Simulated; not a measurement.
# Stack of 1T-SiS2 under Hf2C(OH)2 MXene, unshifted in a perpendicular field

Aim: how the stack of 1T-SiS2 under Hf2C(OH)2 MXene, unshifted screens a field along its normal, and what the field does to its bands. A positive field points along +c.

Program: an electronic-structure code. Level of theory: plane-wave DFT, PBE-D3(BJ), built-in PAW. Results are calculated unless marked as measured.

## Step 1: Starting point

The cell holds 10 atoms: 2 S, 1 Si, 2 H, 2 O, 2 Hf and 1 C. Its edges and angles: a = 3.294 Å, b = 3.294 Å, c = 53.752 Å, α = 90.0°, β = 90.0°, γ = 120.0°. Regions: layer 1: 1T-SiS2, 3 atoms (2 S and 1 Si); layer 2: Hf2C(OH)2 MXene, 7 atoms (2 H, 2 O, 2 Hf and 1 C). Vacuum lies along c.

## Step 2: Relaxing the slab

The starting cell is a guess, so the in-plane lattice and the atoms are relaxed first, with the slab cut off from its images along the normal.

Contents of input.yaml:

```yaml
crystal:
  lattice:
    - [3.2945, 0.0, 0.0]
    - [-1.64725, 2.8531206928, 0.0]
    - [0.0, 0.0, 53.7518011805]
  atoms:
    - { symbol: S, position: [0.6666666667, 0.3333333333, 0.394405388] }
    - { symbol: Si, position: [0.0, 0.0, 0.4110453363] }
    - { symbol: S, position: [0.3333333333, 0.6666666667, 0.4276852846] }
    - { symbol: H, position: [0.3333333333, 0.6666666667, 0.476985958] }
    - { symbol: O, position: [0.3333333333, 0.6666666667, 0.4952179052] }
    - { symbol: Hf, position: [0.6666666667, 0.3333333333, 0.517146875] }
    - { symbol: C, position: [0.0, 0.0, 0.541290285] }
    - { symbol: Hf, position: [0.3333333333, 0.6666666667, 0.565433695] }
    - { symbol: O, position: [0.6666666667, 0.3333333333, 0.5873626648] }
    - { symbol: H, position: [0.6666666667, 0.3333333333, 0.605594612] }
  periodic: [true, true, false]
kpoints:
  mp_grid: { grid: [12, 12, 1] }
hamiltonian:
  xc: pbe
  dispersion: d3bj
scf:
  occupations: { method: fermi_dirac, width: 0.05 }
  convergence: { dr2_threshold: 1.0e-09 }
relax:
  f_tol: 0.004
  max_steps: 90
  cell: {}
output:
  write_potential: true
  write_density: true
  volumetric_format: npy
```

The run is started by

```console
$ dft run input.yaml --threads 4 --pin off --max-ram 6144MiB --backend cpu --events-out ev --progress --plain --runs-dir out
```

Numbers of over 12 decimals in the logs are rounded to 6 here.

The program printed:

```text
Warning: relax.cell: scf.convergence.dr2_threshold = 1e-9 eV is looser than the 2.19346630005e-10 eV advised for a relaxation that steers and ends on the stress (1e-10 eV for each atom of the cell: 10, times the square of relax.cell.stress_2d_tol = 0.05 N/m over 21.4 Å (the atoms' height at the walk's start and 5 Å past either face), 2.342e-2 GPa, over a crystal's default 0.05). What an SCF threshold leaves in a stress goes as its square root, and in the free energy as the threshold itself, and one threshold admits the most on a small cell: [figures from the program's tests cut] Set scf.convergence.dr2_threshold to 2.19346630005e-10 eV or tighter. [rest of the remark cut]
Engine: dft, aarch64-unknown-linux-gnu
Pseudopotentials: kind: paw
Pseudopotential: S, paw, valence charge 6, recommended cutoff 420 eV (normal), S.paw
Pseudopotential: Si, paw, valence charge 4, recommended cutoff 420 eV (normal), Si.paw
Pseudopotential: H, paw, valence charge 1, recommended cutoff 420 eV (normal), H.paw
Pseudopotential: O, paw, valence charge 6, recommended cutoff 420 eV (normal), O.paw
Pseudopotential: Hf, paw, valence charge 26, recommended cutoff 420 eV (normal), Hf.paw
Pseudopotential: C, paw, valence charge 4, recommended cutoff 420 eV (normal), C.paw
Functional definition: PBE
  parameter kappa = 0.804
  parameter beta = 0.066725
  exchange = pbe_x(kappa = kappa, mu = beta*pi^2/3)
  correlation = pbe_c(beta = beta)
Crystal: 10 atoms, lattice volume = 505.246 Å³
Basis set: ecut = 420 eV, 10019 PW (Γ), exchange–correlation on 48×48×720 points (8 copies of the dense FFT grid, shifted against one another)
Bands: 53, of which v1, the nominal top of the filled ones, is band 43 counted from 1 (42 counted from 0)
Symmetry: 6 space group operations
Space group: P3m1 (ITA 156), of the structure as read, at distance tolerance 8.0e-5 Å
k-points: 19 of 144 (time reversal used)
Non-local potential: S, projectors of the file, l = 0: 2, l = 1: 2, l = 2: 2
Non-local potential: Si, projectors of the file, l = 0: 2, l = 1: 2, l = 2: 2
Non-local potential: H, projectors of the file, l = 0: 2, l = 1: 1
Non-local potential: O, projectors of the file, l = 0: 2, l = 1: 2, l = 2: 1
Non-local potential: Hf, projectors of the file, l = 0: 3, l = 1: 2, l = 2: 2, l = 3: 3
Non-local potential: C, projectors of the file, l = 0: 2, l = 1: 2, l = 2: 1
PAW form: soft (Blöchl's): semilocal exchange-correlation on the pseudo side does not see the compensation charge
PAW one-centre angular grid: S, 110 points (default); XC on 64 Gauss nodes
PAW one-centre angular grid: Si, 110 points (default); XC on 64 Gauss nodes
PAW one-centre angular grid: H, 110 points (default); XC on 64 Gauss nodes
PAW one-centre angular grid: O, 110 points (default); XC on 64 Gauss nodes
PAW one-centre angular grid: Hf, 590 points (default); XC on 64 Gauss nodes
PAW one-centre angular grid: C, 110 points (default); XC on 64 Gauss nodes
Initial density: superposition of atomic densities (neutral atoms: chi_scale 0, normalization atom), corrected by the library's trained network
Initial wavefunctions: pseudopotential atomic-orbital guess
Functional: x = pbe(κ = 0.804, μ = 0.219515), c = pbe(β = 0.066725)
SCF iter   1: F=—  HF=-35305.870830 eV  |F-HF|=—  |Δ(HF+E_count)|=         —  Δρ=4.05e-3  dr2=5.39e0  ethr=1.77e-3  ⟨swp⟩=15.9  Hψ=7467  notcnv=0  defer=19
preconditioner: auto → LDOS  [insulator: Δε(μ)=0.187 eV  Ē_g=12.916 eV  σ=0.050 eV  W_gap=0.72  n_scr=34 (ndim 8)  ℏωp=13.8 eV  f_vac=0.736  D(μ)=1.16/eV (n_scr^D=10)  ε∞_Penn≈2.1  β→1.0]
SCF iter   2: F=—  HF=-35361.382857 eV  |F-HF|=—  |Δ(HF+E_count)|=    5.55e1  Δρ=1.17e-1  dr2=8.11e3  ethr=1.77e-3  ⟨swp⟩=26.8  Hψ=12766  notcnv=0  defer=81  recentre
SCF iter   3: F=—  HF=-35305.805494 eV  |F-HF|=—  |Δ(HF+E_count)|=    5.56e1  Δρ=3.25e-3  dr2=3.04e0  ethr=1.77e-3  ⟨swp⟩=12.9  Hψ=7059  notcnv=0  defer=82
SCF iter   4: F=—  HF=-35305.744590 eV  |F-HF|=—  |Δ(HF+E_count)|=   6.09e-2  Δρ=2.75e-3  dr2=2.47e0  ethr=1.77e-3  ⟨swp⟩=5.7  Hψ=1870  notcnv=0  defer=58
SCF iter   5: F=—  HF=-35305.687216 eV  |F-HF|=—  |Δ(HF+E_count)|=   5.74e-2  Δρ=2.03e-3  dr2=2.71e-1  ethr=1.77e-3  ⟨swp⟩=5.4  Hψ=1892  notcnv=0  defer=60
SCF iter   6: F=—  HF=-35305.679224 eV  |F-HF|=—  |Δ(HF+E_count)|=   7.99e-3  Δρ=1.70e-3  dr2=6.48e-2  ethr=3.15e-4  ⟨swp⟩=5.0  Hψ=1464  notcnv=0  defer=74
SCF iter   7: F=—  HF=-35305.683482 eV  |F-HF|=—  |Δ(HF+E_count)|=   4.26e-3  Δρ=1.13e-3  dr2=5.19e-1  ethr=7.54e-5  ⟨swp⟩=5.3  Hψ=1590  notcnv=0  defer=60  recentre
SCF iter   8: F=—  HF=-35305.681811 eV  |F-HF|=—  |Δ(HF+E_count)|=   1.67e-3  Δρ=1.07e-3  dr2=5.62e-1  ethr=7.54e-5  ⟨swp⟩=5.2  Hψ=1483  notcnv=0  defer=68
SCF iter   9: F=—  HF=-35305.675768 eV  |F-HF|=—  |Δ(HF+E_count)|=   6.04e-3  Δρ=3.29e-4  dr2=7.70e-3  ethr=7.54e-5  ⟨swp⟩=5.2  Hψ=1241  notcnv=0  defer=51
SCF iter  10: F=—  HF=-35305.676058 eV  |F-HF|=—  |Δ(HF+E_count)|=   2.90e-4  Δρ=3.32e-4  dr2=2.43e-2  ethr=8.95e-6  ⟨swp⟩=3.3  Hψ=1783  notcnv=0  defer=50  recentre
SCF iter  11: F=—  HF=-35305.675973 eV  |F-HF|=—  |Δ(HF+E_count)|=   8.47e-5  Δρ=3.18e-4  dr2=1.51e-2  ethr=8.95e-6  ⟨swp⟩=3.5  Hψ=1339  notcnv=0  defer=46
SCF iter  12: F=—  HF=-35305.675900 eV  |F-HF|=—  |Δ(HF+E_count)|=   7.26e-5  Δρ=1.84e-4  dr2=1.32e-2  ethr=8.95e-6  ⟨swp⟩=2.9  Hψ=1241  notcnv=0  defer=43
SCF iter  13: F=—  HF=-35305.675739 eV  |F-HF|=—  |Δ(HF+E_count)|=   1.62e-4  Δρ=6.40e-5  dr2=5.49e-5  ethr=8.95e-6  ⟨swp⟩=2.4  Hψ=1264  notcnv=0  defer=40
SCF iter  14: F=—  HF=-35305.675688 eV  |F-HF|=—  |Δ(HF+E_count)|=   5.10e-5  Δρ=1.71e-5  dr2=8.77e-6  ethr=6.39e-8  ⟨swp⟩=4.3  Hψ=2802  notcnv=0  defer=39
SCF iter  15: F=—  HF=-35305.675705 eV  |F-HF|=—  |Δ(HF+E_count)|=   1.75e-5  Δρ=9.21e-6  dr2=2.32e-6  ethr=1.02e-8  ⟨swp⟩=3.3  Hψ=2062  notcnv=0  defer=39
SCF iter  16: F=—  HF=-35305.675545 eV  |F-HF|=—  |Δ(HF+E_count)|=   1.60e-4  Δρ=4.73e-6  dr2=1.49e-6  ethr=2.70e-9  ⟨swp⟩=3.5  Hψ=1669  notcnv=0  defer=39
SCF iter  17: F=—  HF=-35305.675546 eV  |F-HF|=—  |Δ(HF+E_count)|=   2.82e-7  Δρ=1.90e-6  dr2=1.10e-7  ethr=1.73e-9  ⟨swp⟩=2.9  Hψ=1449  notcnv=0  defer=39
SCF iter  18: F=—  HF=-35305.675546 eV  |F-HF|=—  |Δ(HF+E_count)|=   5.04e-8  Δρ=9.03e-7  dr2=1.08e-8  ethr=1.28e-10  ⟨swp⟩=3.3  Hψ=2018  notcnv=0  defer=39
SCF iter  19: F=—  HF=-35305.675546 eV  |F-HF|=—  |Δ(HF+E_count)|=   1.18e-8  Δρ=2.46e-7  dr2=1.16e-9  ethr=1.26e-11  ⟨swp⟩=3.4  Hψ=2184  notcnv=0  defer=39
SCF iter  20: F=-35305.675546 eV  HF=-35305.675546 eV  |F-HF|=4.37e-11  |Δ(HF+E_count)|=   5.60e-9  Δρ=1.24e-7  dr2=1.21e-10  ethr=1.16e-12  ⟨swp⟩=13.9  Hψ=9453  notcnv=0
[...]
SCF iter  11: F=-35309.074651 eV  HF=-35309.074651 eV  |F-HF|=9.02e-10  |Δ(HF+E_count)|=   4.93e-9  Δρ=1.64e-7  dr2=4.32e-10  ethr=1.16e-12  ⟨swp⟩=10.4  Hψ=9389  notcnv=0
SCF 3 converged in 11 iterations: F = -35309.074651 eV  dr2 = 4.32e-10
relax step   3: F+E_penalty+E_count = -35309.07465146 eV  Δ(F+E_penalty+E_count) = -9.524e-1 eV  max|allowed force component| = 1.100e0 eV/Å  Δτ_max = 0.1933 Å  P = +0.707 N/m  Ω = 502.673 Å³  energy of the carried Pulay correction = +1.343e-3 eV  fix = [c, alpha, beta]  reactions: c +0.000 N/m  (11 SCF iters, accepted)
[...]
relax step   4: F+E_penalty+E_count = -35309.13452691 eV  Δ(F+E_penalty+E_count) = -5.988e-2 eV  max|allowed force component| = 6.232e-1 eV/Å  Δτ_max = 0.1294 Å  P = +0.852 N/m  Ω = 498.323 Å³  energy of the carried Pulay correction = +3.629e-3 eV  fix = [c, alpha, beta]  reactions: c +0.000 N/m  (11 SCF iters, accepted)
[...]
relax step   5: F+E_penalty+E_count = -35309.14163453 eV  Δ(F+E_penalty+E_count) = -7.108e-3 eV  max|allowed force component| = 9.354e-2 eV/Å  Δτ_max = 0.0423 Å  P = +0.189 N/m  Ω = 500.775 Å³  energy of the carried Pulay correction = +2.338e-3 eV  fix = [c, alpha, beta]  reactions: c +0.000 N/m  (10 SCF iters, accepted)
[...]
relax step   6: F+E_penalty+E_count = -35309.14210262 eV  Δ(F+E_penalty+E_count) = -4.681e-4 eV  max|allowed force component| = 1.740e-2 eV/Å  Δτ_max = 0.0072 Å  P = +0.073 N/m  Ω = 500.735 Å³  energy of the carried Pulay correction = +2.359e-3 eV  fix = [c, alpha, beta]  reactions: c +0.000 N/m  (9 SCF iters, accepted)
[...]
relax step   7: F+E_penalty+E_count = -35309.14205171 eV  Δ(F+E_penalty+E_count) = +5.091e-5 eV  max|allowed force component| = 2.106e-3 eV/Å  Δτ_max = 0.0027 Å  P = +0.011 N/m  Ω = 500.889 Å³  energy of the carried Pulay correction = +2.278e-3 eV  fix = [c, alpha, beta]  reactions: c +0.000 N/m  (8 SCF iters, accepted)
Initial wavefunctions: pseudopotential atomic-orbital guess (no wavefunctions were taken with the density)
iter 1 solved again at ethr=3.81e-7 eV; its pass at ethr=3.10e-3 eV (dr2=3.28e-4 eV) is discarded
SCF iter   1: F=—  HF=-35309.140164 eV  |F-HF|=—  |Δ(HF+E_count)|=         —  Δρ=2.46e-5  dr2=4.68e-7  ethr=3.81e-7  ⟨swp⟩=6.2  Hψ=11801  notcnv=0
preconditioner: auto → LDOS  [metal: Δε(μ)=0.097 eV  Ē_g=12.782 eV  σ=0.050 eV  W_gap=0.42  n_scr=34 (ndim 8)  ℏωp=13.9 eV  f_vac=0.734  D(μ)=2.23/eV (n_scr^D=14)  β→1.0]
SCF iter   2: F=—  HF=-35309.139954 eV  |F-HF|=—  |Δ(HF+E_count)|=   2.10e-4  Δρ=1.15e-5  dr2=5.38e-7  ethr=5.44e-10  ⟨swp⟩=5.2  Hψ=3758  notcnv=0
SCF iter   3: F=—  HF=-35309.139954 eV  |F-HF|=—  |Δ(HF+E_count)|=   2.28e-7  Δρ=3.92e-6  dr2=1.03e-7  ethr=5.44e-10  ⟨swp⟩=2.9  Hψ=2111  notcnv=0
SCF iter   4: F=—  HF=-35309.139954 eV  |F-HF|=—  |Δ(HF+E_count)|=   1.99e-8  Δρ=1.07e-6  dr2=9.42e-9  ethr=1.20e-10  ⟨swp⟩=3.1  Hψ=2338  notcnv=0
SCF iter   5: F=-35309.139954 eV  HF=-35309.139954 eV  |F-HF|=8.00e-10  |Δ(HF+E_count)|=   8.99e-9  Δρ=3.02e-7  dr2=8.26e-10  ethr=1.16e-12  ⟨swp⟩=19.9  Hψ=11824  notcnv=0
SCF 8 converged in 5 iterations: F = -35309.139954 eV  dr2 = 8.26e-10
relax step   8: F+E_penalty+E_count = -35309.13995399 eV  Δ(F+E_penalty+E_count) = +2.098e-3 eV  max|allowed force component| = 2.414e-3 eV/Å  Δτ_max = 0.0000 Å  P = -0.036 N/m  Ω = 500.889 Å³  fix = [c, alpha, beta]  reactions: c -0.000 N/m  stress off target by 3.59e-2 N/m on what of the cell is left free  SCF on the basis re-selected at this cell (its energy is not comparable with the rows above)  (5 SCF iters)
basis re-selected at this cell: Δ(F+E_penalty+E_count) = +2.098e-3 eV, ΔP = -0.047 N/m vs the last step (what re-selecting the basis moved, of the pressure what is left beyond the Pulay correction that the steps carried, after the strain that the cell walked since its last selection, with what the two solves' SCF thresholds leave and, on support functions, any second-order correction that the steps lacked; it is no m [...]
WARN: The output density's exchange-correlation potential varies sharply where the density is thin. Do not read a vacuum level from v_tot or v_xc, or from such a field of the output density. On a cell that repeats whose density bears no net charge and no dipole along the vacuum's axis use v_es (v_loc + v_h of the components); under efield.dipole_correction with no amplitude use v_es + v_field, which holds any externa [...]
SCF converged after 5 iterations
Free energy (F): -35309.139954 eV
Harris-Foulkes:  -35309.139954 eV  (|F-HF|=8.00e-10)
Internal energy: -35309.121501 eV  (E = F + TS)
E sigma→0 (E₀):  -35309.130728 eV
Entropy (-TS):   -0.018453 eV (-1.845 meV/atom)
Fermi energy:    -3.485129 eV
--- Per-component energies (eV) ---
  E_band       = -1623.085626
  E_kinetic    = 1576.706952
  E_local      = -732013.818388  (includes V_loc(G=0)·N_el)
  E_nonlocal   = -2280.394309
  E_hartree    = 364684.330633
  E_xc         = -1066.195244
  E_vxc        = -1029.646273  (∫ρ·V_xc dr)
  E_paw        = -15984.889011  (= ΣΔE_a)
  E_vpaw       = 2755.410440  (= ΣTr[D̂ρ^β])
  E_aug_tail   = 0.002604  (compensation charges beyond the density's cutoff)
  E_ewald      = 349777.213546
  E_disp       = -2.078285  (pairwise vdW)
  E_smearing   = -0.018453  (= −TS)
  E_closure    = 0.000000  (closes the sum)
  Σ components = -35309.139954   (vs F -35309.139954, Δ=0.00e0)
--- Forces (eV/Å), atoms counted from 1 ---
  atom   1  S      0.00000000    -0.00000000     0.00129375
  atom   2  Si     0.00000000    -0.00000000    -0.00143936
  atom   3  S     -0.00000000     0.00000000    -0.00001782
  atom   4  H     -0.00000000     0.00000000    -0.00241376
  atom   5  O     -0.00000000     0.00000000     0.00182819
  atom   6  Hf     0.00000000    -0.00000000    -0.00000420
  atom   7  C      0.00000000    -0.00000000    -0.00099086
  atom   8  Hf    -0.00000000     0.00000000     0.00094378
  atom   9  O      0.00000000    -0.00000000     0.00190858
  atom  10  H      0.00000000    -0.00000000    -0.00111016
  max |Σ_I F_I| component: 1.86e-6 eV/Å
--- 2D stress c σ (N/m, compression-positive) ---
       -0.035892      -0.000000      -0.000000
        0.000000      -0.035892      -0.000000
       -0.000000      -0.000000      -0.000000
  P = ½ c Tr σ = -0.0359 N/m
--- Band table (eV; the first three rows and the last of 19) ---
  k-point 0: bands = [... 39 lower, -5.8606, -5.7563, -5.7563, -3.7145, -3.0929, -3.0929, -3.0004, -1.8366, ... 6 higher]
  k-point 1: bands = [... 39 lower, -6.3674, -5.9960, -5.4648, -3.6020, -3.4073, -2.9112, -2.8484, -1.5410, ... 6 higher]
  k-point 2: bands = [... 39 lower, -6.5900, -6.5461, -5.4279, -4.0381, -3.3000, -2.4672, -2.4160, -1.6906, ... 6 higher]
  k-point 18: bands = [... 39 lower, -7.1374, -6.8472, -6.4851, -2.4987, -2.3384, -2.2208, -2.0496, -0.2443, ... 6 higher]
  the weakly bound empty levels are not read free of the cell's end (no_gap_told)
--- Relaxed structure (7 steps of the walk, 7 accepted, 1 SCFs on fresh bases) ---
  F+E_penalty+E_count = -35309.13995399 eV   max|allowed force component| = 2.414e-3 eV/Å   (the final SCF, on the basis selected at the relaxed cell)
  cell:  # Å, volume = 500.8886 Å³
    - [3.280264, 0, 0]
    - [-1.640132, 2.840792, 0]
    - [0, 0, 53.7518011805]
  atoms:
    - { symbol: S, position: [0.666667, 0.333333, 0.387695] }
    - { symbol: Si, position: [2.0137082618939356e-18, 0, 0.411792] }
    - { symbol: S, position: [0.333333, 0.666667, 0.436675] }
    - { symbol: H, position: [0.333333, 0.666667, 0.475540] }
    - { symbol: O, position: [0.333333, 0.666667, 0.494091] }
    - { symbol: Hf, position: [0.666667, 0.333333, 0.517864] }
    - { symbol: C, position: [-1.5720940011789239e-18, 0, 0.540707] }
    - { symbol: Hf, position: [0.333333, 0.666667, 0.563267] }
    - { symbol: O, position: [0.666667, 0.333333, 0.588195] }
    - { symbol: H, position: [0.666667, 0.333333, 0.606341] }
```

It took 2.2 min on 4 threads of Arm Neoverse V2, shared host; peak memory 1.2 GiB; 8.5 min of CPU time.

The steps of the relaxation:

```
step  energy less that of the first step (eV)  largest force component (eV/Å)  volume (Å³)
   1                                   0.0000                          7.4155       505.25
   2                                  -2.4467                          4.3629       507.51
   3                                  -3.3991                          1.1000       502.67
   4                                  -3.4590                          0.6232       498.32
   5                                  -3.4661                          0.0935       500.77
   6                                  -3.4666                          0.0174       500.74
   7                                  -3.4665                          0.0021       500.89
  8*                                  -3.4644                          0.0024       500.89
```

Relaxation steps marked * repeat the geometry before them on a plane-wave basis chosen anew for their cell, so energy and pressure can jump there.

Forces are held to the 6 operations that the run works with; a distortion that breaks them can't arise in this run.

```
cell as run  before  after  change
      a (Å)   3.294  3.280  -0.4 %
      b (Å)   3.294  3.280  -0.4 %
```

The atoms that moved most (Å, along periodic axes as changes of fractional coordinates times the final cell, across vacuum about the mean position):

```
atom     dx     dy      dz  length
  S3  0.000  0.000   0.483   0.483
  S1  0.000  0.000  -0.361   0.361
 Hf8  0.000  0.000  -0.116   0.116
  H4  0.000  0.000  -0.078   0.078
  O5  0.000  0.000  -0.061   0.061
  O9  0.000  0.000   0.045   0.045
 Si2  0.000  0.000   0.040   0.040
 H10  0.000  0.000   0.040   0.040
```

Final coordinates:

```cif
data_structure
_symmetry_space_group_name_H-M 'P 1'
_symmetry_Int_Tables_number 1
_cell_length_a 3.2803
_cell_length_b 3.2803
_cell_length_c 53.7518
_cell_angle_alpha 90.000
_cell_angle_beta 90.000
_cell_angle_gamma 120.000
_cell_volume 500.89
loop_
_atom_site_label
_atom_site_type_symbol
_atom_site_fract_x
_atom_site_fract_y
_atom_site_fract_z
_atom_site_occupancy
S1 S 0.66667 0.33333 0.38770 1
Si2 Si 0.00000 0.00000 0.41179 1
S3 S 0.33333 0.66667 0.43668 1
H4 H 0.33333 0.66667 0.47554 1
O5 O 0.33333 0.66667 0.49409 1
Hf6 Hf 0.66667 0.33333 0.51786 1
C7 C 0.00000 0.00000 0.54071 1
Hf8 Hf 0.33333 0.66667 0.56327 1
O9 O 0.66667 0.33333 0.58819 1
H10 H 0.66667 0.33333 0.60634 1
```

Numbers from this step:

- energy at zero smearing: -35309.1307 eV

The lattice constant a goes from 3.294 to 3.280 Å.

(Part 1 of 4 ends here.)

[Logs are printed without paths, hosts, clocks, repeated set-up lines and the standing remarks that a program may print on its own settings, such as how far it seeks lower states.]

[Hosts, paths, dates, database ids (printed as entryN), source tags and the programs' standing remarks are cut or masked in the printed files.]

[Maps of the electrostatic potential energy from the program leave out the sawtooth potential of an applied field or a dipole correction, so their vacuum need not be flat; planar profiles and work functions include it.]
